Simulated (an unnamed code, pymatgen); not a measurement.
# What does Fe2CuP2 look like in a diffractometer?

```
sample
1.0
    2.6444604200     0.0000000000     0.0000000000
    0.0000000000     2.6444604200     0.0000000000
    0.0000000000     0.0000000000    17.2914775700
Cu Fe P
2 4 4
Direct
0.00000000 0.00000000 0.00000000
0.50000000 0.50000000 0.50000000
0.00000000 0.00000000 0.30130000
0.50000000 0.50000000 0.19870000
0.50000000 0.50000000 0.80130000
0.00000000 0.00000000 0.69870000
0.50000000 0.50000000 0.37141000
0.00000000 0.00000000 0.12859000
0.00000000 0.00000000 0.87141000
0.50000000 0.50000000 0.62859000
```

The structure is made up (other elements in a known structure type) and was relaxed with DFT (PBEsol) in that symmetry; it need not be stable.

Give the powder pattern for X-rays of λ = 0.6887 Å, 2θ from 2° to 35° (lines of intensity 1 or more; isotropic B of 1.58 Å² (Cu), 1.55 Å² (Fe) and 1.88 Å² (P)).

| 2θ (°) | d (Å) | I | hkl |
| --- | --- | --- | --- |
| 4.565 | 8.6457 | 34.3 | 002 |
| 9.138 | 4.3229 | 9.8 | 004 |
| 13.725 | 2.8819 | 35.9 | 006 |
| 15.139 | 2.6141 | 41.3 | 101 |
| 16.474 | 2.4036 | 87.7 | 103 |
| 18.869 | 2.1007 | 28.1 | 105 |
| 21.223 | 1.8699 | 79.1 | 110 |
| 21.720 | 1.8277 | 1.8 | 112 |
| 21.994 | 1.8052 | 100.0 | 107 |
| 22.974 | 1.7291 | 14.9 | 0 0 10 |
| 23.149 | 1.7162 | 3.7 | 114 |
| 25.362 | 1.5686 | 19.4 | 116 |
| 25.599 | 1.5544 | 7.2 | 109 |
| 27.652 | 1.4410 | 1.4 | 0 0 12 |
| 30.191 | 1.3222 | 20.3 | 200 |
| 31.476 | 1.2695 | 16.6 | 1 1 10 |
| 32.377 | 1.2351 | 1.5 | 0 0 14 |
| 33.301 | 1.2018 | 6.1 | 206 |
| 33.691 | 1.1883 | 8.2 | 1 0 13 |
| 33.938 | 1.1799 | 4.3 | 211 |
| 34.583 | 1.1585 | 10.3 | 213 |

The strongest lines are 107 at 21.99°, 103 at 16.47° and 110 at 21.22°. Calculated with pymatgen: kinematic powder X-ray diffraction, neutral independent atoms without anomalous dispersion, Lorentz-polarisation factor of an unpolarised beam without monochromator.

Intensity goes as |F|² × multiplicity × Lorentz-polarisation factor, with F = Σ f exp(−B s²) × Σ exp 2πi(hx + ky + lz) over the elements, s = sin θ/λ (f in electrons):

| hkl | s (Å⁻¹) | Cu: f·T × phase sum | Fe: f·T × phase sum | P: f·T × phase sum | abs F | m | LP | I |
| --- | --- | --- | --- | --- | --- | --- | --- | --- |
| 107 | 0.277 | 18.31 × (2.00) | 15.48 × (3.10) | 7.71 × (3.24) | 109.5 | 8 | 52.1 | 100.0 |
| 006 | 0.173 | 23.39 × (2.00) | 20.04 × (1.42) | 10.38 × (0.54) | 80.9 | 2 | 137.1 | 35.9 |
| 105 | 0.238 | 20.23 × (2.00) | 17.16 × (-4.00) | 8.59 × (-2.49) | 49.5 | 8 | 71.5 | 28.1 |

For 107, |F| is 85 % of what all atoms in phase would give; for 105 it is 35 %.

Q: Which lines appear with neutrons of λ = 2.0775 Å between 10° and 90°, and how strong are they (all lines; isotropic B of 1.01 Å² (Cu), 1.06 Å² (Fe) and 1.18 Å² (P))?

| 2θ (°) | d (Å) | I | hkl |
| --- | --- | --- | --- |
| 13.801 | 8.6457 | 36.3 | 002 |
| 27.808 | 4.3229 | 1.1 | 004 |
| 42.254 | 2.8819 | 16.5 | 006 |
| 46.828 | 2.6141 | 16.8 | 101 |
| 51.211 | 2.4036 | 44.9 | 103 |
| 57.447 | 2.1614 | 0.1 | 008 |
| 59.271 | 2.1007 | 43.4 | 105 |
| 67.491 | 1.8699 | 77.2 | 110 |
| 69.271 | 1.8277 | 6.7 | 112 |
| 70.260 | 1.8052 | 100.0 | 107 |
| 73.844 | 1.7291 | 14.6 | 0 0 10 |
| 74.494 | 1.7162 | 0.8 | 114 |
| 82.935 | 1.5686 | 20.9 | 116 |
| 83.869 | 1.5544 | 6.4 | 109 |

The strongest lines are 107 at 70.26°, 110 at 67.49° and 103 at 51.21°. These are simulated lines (pymatgen; kinematic powder neutron diffraction, constant wavelength, bound coherent scattering lengths of natural elements, Lorentz factor 1/(sin² θ cos θ), nuclear scattering alone).

Intensity goes as |F|² × multiplicity × Lorentz factor, with F = Σ b exp(−B s²) × Σ exp 2πi(hx + ky + lz) over the elements, s = sin θ/λ (b in fm):

| hkl | s (Å⁻¹) | Cu: b·T × phase sum | Fe: b·T × phase sum | P: b·T × phase sum | abs F | m | L | I |
| --- | --- | --- | --- | --- | --- | --- | --- | --- |
| 107 | 0.277 | 7.14 × (2.00) | 8.71 × (3.10) | 4.69 × (3.24) | 56.4 | 8 | 3.7 | 100.0 |
| 006 | 0.173 | 7.49 × (2.00) | 9.15 × (1.42) | 4.95 × (0.54) | 30.7 | 2 | 8.3 | 16.5 |
| 103 | 0.208 | 7.39 × (2.00) | 9.03 × (3.29) | 4.87 × (-3.01) | 29.8 | 8 | 5.9 | 44.9 |

For 107, |F| is 83 % of what all atoms in phase would give; for 103 it is 42 %.

Scattering powers: Cu Z = 29, b = 7.718 fm, Fe Z = 26, b = 9.45 fm and P Z = 15, b = 5.13 fm.

Run times and hardware (Fe2CuP2), all on 4 threads of Arm Neoverse V2, shared host:

| program | run | level | atoms | k-mesh | cutoff | wall time |
| --- | --- | --- | --- | --- | --- | --- |
| pymatgen | X-ray powder pattern | – | – | – | – | 1.4 s |
| pymatgen | neutron powder pattern | – | – | – | – | 1.2 s |
| unnamed code | cell relaxation | PBEsol, spin-polarised | 5 | 12×12×12 | 420 eV | 5.7 min |

[Logs are printed without paths, hosts, clocks, repeated set-up lines and the standing remarks that a program may print on its own settings, such as how far it seeks lower states.]

[A formula made up here can match a known compound.]
